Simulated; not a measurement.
# Barriers and T(E) in SiC/MoS2/TaN, part 3 of 5

Wanted: barrier heights, local density of states and T(E) for SiC/MoS2/TaN. The semiconductor is SiC zinc blende(111), undoped, with its far face capped by hydrogen, and the metal is TaN rock salt(111), with MoS2 3R layers between them (two layers in the relaxed core). After relaxation the nearest pair at the metal is N–S at 3.30 Å, at a slant, too long for a bond. The common net has a side of 3.097 Å, which strains the semiconductor by +0.0 %, the layer between by -2.3 % and the metal by -0.9 %, against typed lattice constants near PBE's. The first steps treat the bulk crystals alone.

PBE+D3(BJ) DFT, plane waves, PAW files (the session's first sound run).

So far. Step 4 (Relaxing the interfaces): The largest force component on a free atom ends at 0.036 eV/Å. The work functions of the outer faces are 2.73 and 5.30 eV.

### 5. The contact's transmission, atomic planes in the barrier 3, gap between the electrodes 8.32 Å

This step: PBE DFT, plane waves, PAW files; ballistic transmission by layer matching between semi-infinite leads.

System of this step: SiC/MoS2/TaN. The cell holds 32 atoms: 7 C, 7 Si, 2 S, 1 Mo, 7 N, 7 Ta and 1 H. Its edges and angles: a = 3.097 Å, b = 3.097 Å, c = 55.275 Å, α = 90.0°, β = 90.0°, γ = 120.0°. Regions: left electrode, 14 atoms (7 C and 7 Si); barrier, 3 atoms (2 S and 1 Mo); right electrode, 14 atoms (7 N and 7 Ta). Vacuum lies along c.

The semiconductor is one lead and the metal the other. The lead's open channels mark its band edges against the Fermi level.

input.yaml reads:

```yaml
crystal:
  lattice:
    - [3.097, 0.0, 0.0]
    - [-1.5485, 2.6820806755, 0.0]
    - [0.0, 0.0, 55.2750819369]
  atoms:
    - { symbol: C, position: [0.66666667, 0.33333333, 0.1465398099] }
    - { symbol: Si, position: [0.0, 0.0, 0.1578039892] }
    - { symbol: C, position: [0.0, 0.0, 0.1919012311] }
    - { symbol: Si, position: [0.33333333, 0.66666667, 0.2031654105] }
    - { symbol: C, position: [0.33333333, 0.66666667, 0.2372626524] }
    - { symbol: Si, position: [0.66666667, 0.33333333, 0.2485268317] }
    - { symbol: C, position: [0.66666667, 0.33333333, 0.2826240736] }
    - { symbol: Si, position: [0.0, 0.0, 0.2938882529] }
    - { symbol: C, position: [0.0, 0.0, 0.3279854948] }
    - { symbol: Si, position: [0.33333333, 0.66666667, 0.3392496741] }
    - { symbol: C, position: [0.33333333, 0.66666667, 0.373346916] }
    - { symbol: Si, position: [0.66666667, 0.33333333, 0.3846110954] }
    - { symbol: C, position: [0.66666667, 0.33333333, 0.4188934855] }
    - { symbol: Si, position: [0.0, 0.0, 0.4295980779] }
    - { symbol: S, position: [0.33333333, 0.66666667, 0.4716379255] }
    - { symbol: Mo, position: [0.0, 0.0, 0.5012312393] }
    - { symbol: S, position: [0.33333333, 0.66666667, 0.5298672186] }
    - { symbol: "N", position: [0.66666667, 0.33333333, 0.5800358525] }
    - { symbol: Ta, position: [0.0, 0.0, 0.5965164742] }
    - { symbol: "N", position: [0.33333333, 0.66666667, 0.6213132691] }
    - { symbol: Ta, position: [0.66666667, 0.33333333, 0.6442266681] }
    - { symbol: "N", position: [0.0, 0.0, 0.6671400671] }
    - { symbol: Ta, position: [0.33333333, 0.66666667, 0.6900534661] }
    - { symbol: "N", position: [0.66666667, 0.33333333, 0.7129668651] }
    - { symbol: Ta, position: [0.0, 0.0, 0.7358802641] }
    - { symbol: "N", position: [0.33333333, 0.66666667, 0.7587936631] }
    - { symbol: Ta, position: [0.66666667, 0.33333333, 0.7817070621] }
    - { symbol: "N", position: [0.0, 0.0, 0.8046204611] }
    - { symbol: Ta, position: [0.33333333, 0.66666667, 0.8275338601] }
    - { symbol: "N", position: [0.66666667, 0.33333333, 0.8504472591] }
    - { symbol: Ta, position: [0.0, 0.0, 0.8733606581] }
    - { symbol: H, position: [0.66666667, 0.33333333, 0.1266393419] }
kpoints:
  mp_grid: { grid: [12, 12, 1] }
scf:
  occupations: { method: fermi_dirac, width: 0.1 }
  max_iter: 150
hamiltonian:
  xc: pbe
efield:
  axis: 3
  dipole_correction: true
output:
  transmission:
    kmesh: [18, 18]
    e_range: [-2.5, 2.5]
    de: 0.05
    leads: [[5, 7], [24, 26]]
  dos: { projected: true, e_range: [-6, 5], de: 0.05 }
  write_potential: true
  write_density: true
  volumetric_format: npy
  elf: true
```

Started as:

```sh
$ dft run input.yaml --threads 4 --pin off --max-ram 10240MiB --backend cpu --events-out ev --progress --plain --runs-dir out
```

Numbers of over 12 decimals in the logs are rounded to 6 here.

Log:

```text
[...]
Crystal: 32 atoms, lattice volume = 459.137 Å³
Basis set: ecut = 420 eV, 8921 PW (Γ)
Bands: 137, of which v1, the nominal top of the filled ones, is band 105 counted from 1 (104 counted from 0)
Symmetry: 6 space group operations
[...]
k-points: 19 of 144 (time reversal used)
[...]
SCF iter   1: F=—  HF=-85211.658135 eV  |F-HF|=—  |Δ(HF+E_count)|=         —  Δρ=1.23e-2  dr2=7.36e1  ethr=1.77e-3  p=-0.169 e·Å  D=-6.64e-2 V/Å  ΔV_dip=3.67 eV  dr2_dipole=7.13e1  V_vac-E_F(+/−)=5.64/1.99 eV  ⟨swp⟩=8.6  Hψ=14111  notcnv=0  defer=10
[...]
SCF iter  15: F=-85211.097078 eV  HF=-85211.097078 eV  |F-HF|=2.26e-8  |Δ(HF+E_count)|=   1.94e-8  Δρ=1.43e-6  dr2=3.21e-8  ethr=4.78e-11  p=-0.090 e·Å  D=-3.54e-2 V/Å  ΔV_dip=1.96 eV  dr2_dipole=8.91e-10  V_vac-E_F(+/−)=4.95/3.01 eV  ⟨swp⟩=16.5  Hψ=8375  notcnv=0
WARN: efield: at this solve's end the planar-averaged density reaches 8.08e-4 e/Å³ inside the ramp window [0.9319, 0.0681] (bound 1e-5 e/Å³); the window's nearer edge stands 3.24 Å from this solve's nearest atom along the axis. Its work functions, free energy, forces, stress, dipole, levels and responses can be off, and this figure does not tell by how much. The cell may have no vacuum along `efield.axis`. A short vacuum, a low `basis.ecutwfc` or `basis.ecutrho_ratio` and negative occupations (`scf.occupations.method`) can put density there. See the manual's quickstart, § The vacuum guard
SCF 1 converged in 15 iterations: F = -85211.097078 eV  dr2 = 3.21e-8
[...]
transmission: 180 of 1776 steps passed
transmission: 356 of 1776 steps passed
[...]
transmission: 1776 of 1776 steps passed
WARN: The output density's exchange-correlation potential varies sharply where the density is thin. Do not read a vacuum level from v_tot or v_xc, or from such a field of the output density. On a cell that repeats whose density bears no net charge and no dipole along the vacuum's axis use v_es (v_loc + v_h of the components); under efield.dipole_correction with no amplitude use v_es + v_field, which holds any externa [...]
SCF converged after 15 iterations
Free energy (F): -85211.097078 eV
[...]
Internal energy: -85210.794378 eV  (E = F + TS)
E sigma→0 (E₀):  -85210.945728 eV
Entropy (-TS):   -0.302699 eV (-9.459 meV/atom)
Fermi energy:    10.774548 eV
Dipole field:    D = -0.035358 V/Å  (p = -0.089714 e·Å, saw-weighted, corrected)
Work function:   Φ+ = 4.9516 eV (in doubt: plateau slope 8.6e-2 eV/Å)   Φ− = 3.0086 eV
[...]
Vacuum region:   at the solve's end the planar-averaged density reaches 8.08e-4 e/Å³ inside the ramp window [0.9319, 0.0681] (bound 1e-5 e/Å³)
[...]
--- Band table (eV; the first three rows and the last of 19) ---
  k-point 0: bands = [... 101 lower, 9.5674, 9.5947, 9.5947, 9.8716, 10.0889, 10.0889, 10.4567, 10.8224, ... 28 higher]
  k-point 1: bands = [... 101 lower, 9.5305, 9.6403, 9.7422, 9.9093, 10.1851, 10.3010, 10.6031, 10.8068, ... 28 higher]
  k-point 2: bands = [... 101 lower, 9.6370, 9.8311, 10.1404, 10.2309, 10.4765, 10.8233, 10.8259, 11.0881, ... 28 higher]
  k-point 18: bands = [... 101 lower, 10.2414, 10.5981, 10.6848, 10.7067, 10.9939, 11.3995, 11.4438, 11.7312, ... 28 higher]
--- Transmission ---
  basis      : 73 plane waves across, 48 finite elements along
  points     : 37, standing for a mesh of 18 x 18
  energies   : 101 from -2.500000 to 2.500000 eV about the Fermi level, 0.050000 eV apart; the leads are filled to 0.000000 eV, and channels, transmission and decay are at 0.000000 eV
  crystal 0  : C1Si1, at the sites [5, 7], period 2.5074 Å, over 15.04 Å; its Hamiltonian steps by up to 33.0 meV: too much for a lead, lay more layers or, if its atoms are ordered, name the step of that order
    offset         : up to 0.0000 Å between an atom of the period and one for which it stands
    channels       : 0.000000e0 a spin
    conductance    : none, the energies end too early or step too widely for 300 K: set another output.transmission.e_range or a lower de, or, where they end at an eighth of basis.ecutwfc, a higher one
    slowest decay  : 0.1032 /Å at (0.5000, 0.0000)
  crystal 1  : Ta1N1, at the sites [24, 26], period 2.5331 Å, over 15.20 Å; its Hamiltonian steps by up to 67.8 meV: too much for a lead, lay more layers or, if its atoms are ordered, name the step of that order
[...]
channels       : 1.870370e0 a spin
[...]
slowest decay  : 0.0271 /Å at (0.3333, 0.3333)
  junction   : crystal 0 to crystal 1, 16.88 to 40.55 Å
    transmission   : 0.000000e0 a spin
[...]
```

It took 2.3 min on 4 threads of Arm Neoverse V2, shared host; peak memory 2.4 GiB.

This run has no spin polarisation although its electron count is odd.

This step gave:

```
free energy                                         : -85211.0971 eV
Fermi energy                                        : 10.77 eV
level to which the leads are filled                 : 0 eV from the Fermi level
transmission at the Fermi level (a spin, zone mean) : 0
channels of the lower lead                          : 0
channels of the upper lead                          : 1.870
potential step in the lower lead                    : 33 meV
potential step in the upper lead                    : 67.8 meV
```

One spin. Transmission, zone mean against energy, zero at the Fermi level:

| energy (eV) | transmission, zone mean |
| --- | --- |
| -2.450 | 0.0652 |
| -2.400 | 0.0448 |
| -2.200 | 0.0188 |
| -2.000 | 0.0203 |
| -1.800 | 0.00964 |
| -1.600 | 0.0202 |
| -1.400 | 0.0333 |
| -1.300 | 0.0356 |
| -1.200 | 0.00307 |
| -1.000 | 0 |
| -0.800 | 0 |
| -0.600 | 0 |
| -0.400 | 0 |
| -0.200 | 0 |
| 0.000 | 0 |
| 0.200 | 5.0e-5 |
| 0.400 | 3.6e-4 |
| 0.600 | 7.6e-4 |
| 0.800 | 0.00246 |
| 1.000 | 0.00195 |
| 1.200 | 0.00748 |
| 1.400 | 0.0287 |
| 1.550 | 0.0505 |
| 1.600 | 0.0399 |
| 1.800 | 0.0721 |
| 1.900 | 0.118 |
| 2.000 | 0.113 |
| 2.150 | 0.138 |
| 2.200 | 0.0972 |
| 2.400 | 0.0652 |

One spin. The open channels, zone mean by energy, zero at the Fermi level:

| energy (eV) | lower lead | upper lead |
| --- | --- | --- |
| -2.50 | 1.37 | 0.917 |
| -2.35 | 1.24 | 0.917 |
| -2.25 | 1.09 | 1.01 |
| -2.10 | 0.861 | 1.06 |
| -1.95 | 0.657 | 1.13 |
| -1.80 | 0.528 | 1.15 |
| -1.70 | 0.435 | 1.30 |
| -1.55 | 0.324 | 1.33 |
| -1.40 | 0.157 | 1.39 |
| -1.30 | 0.120 | 1.41 |
| -1.15 | 0 | 1.48 |
| -1.00 | 0 | 1.56 |
| -0.90 | 0 | 1.54 |
| -0.75 | 0 | 1.67 |
| -0.60 | 0 | 1.74 |
| -0.45 | 0 | 1.76 |
| -0.35 | 0 | 1.81 |
| -0.20 | 0 | 1.81 |
| -0.05 | 0 | 1.72 |
| 0.00 | 0 | 1.87 |
| 0.05 | 0 | 1.87 |
| 0.20 | 0.00926 | 1.90 |
| 0.35 | 0.0278 | 1.90 |
| 0.45 | 0.0648 | 1.99 |
| 0.60 | 0.0648 | 2.06 |
| 0.75 | 0.120 | 2.17 |
| 0.90 | 0.176 | 2.08 |
| 1.00 | 0.176 | 2.17 |
| 1.15 | 0.213 | 2.38 |
| 1.30 | 0.306 | 2.60 |
| 1.40 | 0.306 | 2.69 |
| 1.55 | 0.343 | 2.71 |
| 1.70 | 0.343 | 2.92 |
| 1.80 | 0.435 | 3.12 |
| 1.95 | 0.491 | 3.09 |
| 2.10 | 0.528 | 2.90 |
| 2.25 | 0.602 | 2.83 |
| 2.35 | 0.602 | 2.52 |
| 2.50 | 0.639 | 2.57 |

Projected DOS an atom over height of the atomic layer and energy from the Fermi level. Layers: H C Si C Si C Si C Si C Si C Si C Si S Mo S N Ta N Ta N Ta N Ta N Ta N Ta N Ta; projections on atoms miss part of the total, and the computed bands can run out at the top of the range; a column is the mean of 2 neighbouring layers, the last of those left over.

Values in states/eV, 22 rows by 16 columns, each cell a mean:
```
0.02 0.03 0.04 0.04 0.05 0.05 0.04 0.02 0.01 0.19 0.37 0.23 0.19 0.19 0.23 0.25
0.18 0.30 0.25 0.26 0.24 0.27 0.35 0.18 0.05 0.17 0.46 0.41 0.43 0.42 0.46 0.59
0.20 0.31 0.37 0.36 0.33 0.28 0.27 0.22 0.33 0.15 0.43 0.44 0.49 0.48 0.43 0.48
0.14 0.20 0.21 0.23 0.24 0.24 0.31 0.64 0.78 0.44 0.84 0.81 0.78 0.85 0.59 0.58
0.13 0.13 0.15 0.12 0.12 0.13 0.15 0.26 0.56 1.05 0.79 0.83 0.82 0.84 0.75 0.87
0.05 0.09 0.11 0.12 0.13 0.11 0.13 0.23 1.01 0.94 0.89 0.92 0.89 0.90 1.04 0.88
0.02 0.07 0.10 0.08 0.08 0.08 0.11 0.35 1.69 0.71 0.80 0.90 0.95 0.90 0.95 0.95
0.01 0.03 0.06 0.06 0.06 0.08 0.08 0.41 1.11 0.60 0.63 0.61 0.54 0.57 0.67 0.81
0.00 0.02 0.04 0.05 0.05 0.04 0.04 0.10 0.16 0.64 0.47 0.45 0.54 0.50 0.54 0.67
0.00 0.00 0.00 0.01 0.01 0.02 0.08 0.26 0.26 0.45 0.40 0.44 0.41 0.35 0.43 0.55
0.00 0.00 0.00 0.00 0.01 0.06 0.11 0.60 0.26 0.27 0.36 0.38 0.35 0.38 0.32 0.75
0.00 0.00 0.00 0.00 0.00 0.00 0.00 0.00 0.02 0.17 0.40 0.32 0.35 0.41 0.27 0.85
0.09 0.05 0.04 0.04 0.04 0.02 0.01 0.06 0.51 0.10 0.31 0.26 0.27 0.29 0.21 0.63
0.22 0.22 0.26 0.27 0.24 0.18 0.08 0.23 1.15 0.07 0.25 0.26 0.28 0.25 0.29 0.50
0.28 0.39 0.44 0.43 0.39 0.34 0.23 0.32 0.56 0.06 0.19 0.24 0.26 0.21 0.28 0.36
0.37 0.58 0.55 0.50 0.56 0.54 0.41 0.50 0.92 0.06 0.08 0.12 0.12 0.13 0.19 0.17
0.30 0.58 0.50 0.49 0.54 0.56 0.49 0.58 0.94 0.58 0.20 0.16 0.14 0.16 0.21 0.14
0.35 0.66 0.49 0.58 0.51 0.57 0.52 0.43 0.69 1.98 0.50 0.16 0.11 0.11 0.11 0.07
0.32 0.54 0.56 0.53 0.55 0.53 0.66 0.58 1.02 0.43 0.18 0.09 0.07 0.06 0.05 0.03
0.35 0.42 0.46 0.43 0.42 0.46 0.48 0.52 0.73 0.20 0.09 0.09 0.12 0.14 0.11 0.07
0.33 0.31 0.38 0.35 0.36 0.37 0.40 0.53 0.61 0.49 0.21 0.27 0.30 0.29 0.28 0.22
0.46 0.33 0.34 0.35 0.37 0.35 0.39 0.43 0.56 0.83 0.42 0.48 0.45 0.47 0.52 0.58
```
Columns: height of the atomic layer (Å) from 7.55 to 47.6 (not evenly spaced); rows upwards: energy from the Fermi level (eV) from -6 to 5.

Valence density in the ca plane at fractional y = 0.000, with atoms of Si and C and Mo and Ta and N within 0.2 Å of it. It is the smooth field of the valence electrons, not physical close to the nuclei.

Ten steps, logarithmic in the rise over the least value, from '0' (0.0 e/Å³) to '9' (6.5 e/Å³), each cell a mean:
```
45677642111111112332333222347999742210001258
34456542122332223444332223345787543321001246
22344432234443223444322234444444444431012344
21233333345554333443322344543333445432112444
22233332334544333444322234443333444432112344
33445432223433223444332233444565444321001345
44566542112222123343332222346898643210001257
45677642101111112321233212248999742110001268
```
Columns run along c (16.0 Å, from fractional 0.31 to 0.60 of the cell), rows up along a (3.1 Å). Atoms in or near the plane, at fractional coordinates: C at (0.33, 0.00), Si at (0.43, 0.00), Mo at (0.50, 0.00).

ELF in the ca plane at fractional y = 0.000, with atoms of Si and C and Mo and Ta and N within 0.2 Å of it. It is the smooth field of the valence electrons, not physical close to the nuclei.

Ten even steps from '0' (0.01) to '9' (0.92), each cell a mean:
```
74100010002322368411124766732210000016646511
84112443113576566323442466424532001222576213
63246887324688642257774222257775102564211245
33468998434677521368886323478887202677522466
53357998434677531268885322368886202676311366
74124675223688654235663244236664101442343134
84101121112454367412223677623320000114777412
74100000002312469510115755741100000017515611
```
Columns run along c (16.0 Å, from fractional 0.34 to 0.63 of the cell), rows up along a (3.1 Å). Atoms in or near the plane, at fractional coordinates: Si at (0.43, 0.00), Mo at (0.50, 0.00), Ta at (0.60, 0.00).

Electrostatic potential energy in the ca plane at fractional y = 0.000, with atoms of Si and C and Mo and Ta and N within 0.2 Å of it. With pseudopotentials it is smooth inside the atoms' cores, unlike the true potential.

Values in eV, 5 rows by 16 columns, each cell a mean:
```
 -7 -34   8  12 -18 -47   5  14  14  -2 -46  -8   9   4 -28   6
  8   4  11   7   4  -2   7  11  15   8  -5   5   3  -1   6  -2
 10  10  12   3   8   9   5   9  15  11   6   8   0  -7   6  -8
  5  -5  11  10  -1 -15   7  12  14   6 -16   2   6   2   2   2
-12 -44   6  12 -24 -54   3  14  14  -6 -55 -12   9   3 -42   5
```
Columns run along c (16.0 Å, from fractional 0.41 to 0.70 of the cell; values clipped at the 3rd and 97th percentile), rows up along a (3.1 Å). Atoms in or near the plane, at fractional coordinates: Si at (0.43, 0.00), Mo at (0.50, 0.00), Ta at (0.60, 0.00), N at (0.67, 0.00).

The semiconductor's channels close between -1.20 and +0.15 eV. In the worse lead the potential repeats within 68 meV, which the program flags as too much for a lead, so the metal lead, which has this step, is on the short side. At one or more of this run's solves the program warned of density in the dipole ramp over its bound, where dipole, forces and levels can be off.

(Part 3 of 5 ends here.)

[Logs are printed without paths, hosts, clocks, repeated set-up lines and the standing remarks that a program may print on its own settings, such as how far it seeks lower states.]

[Hosts, paths, dates, database ids (printed as entryN), source tags and the programs' standing remarks are cut or masked in the printed files.]
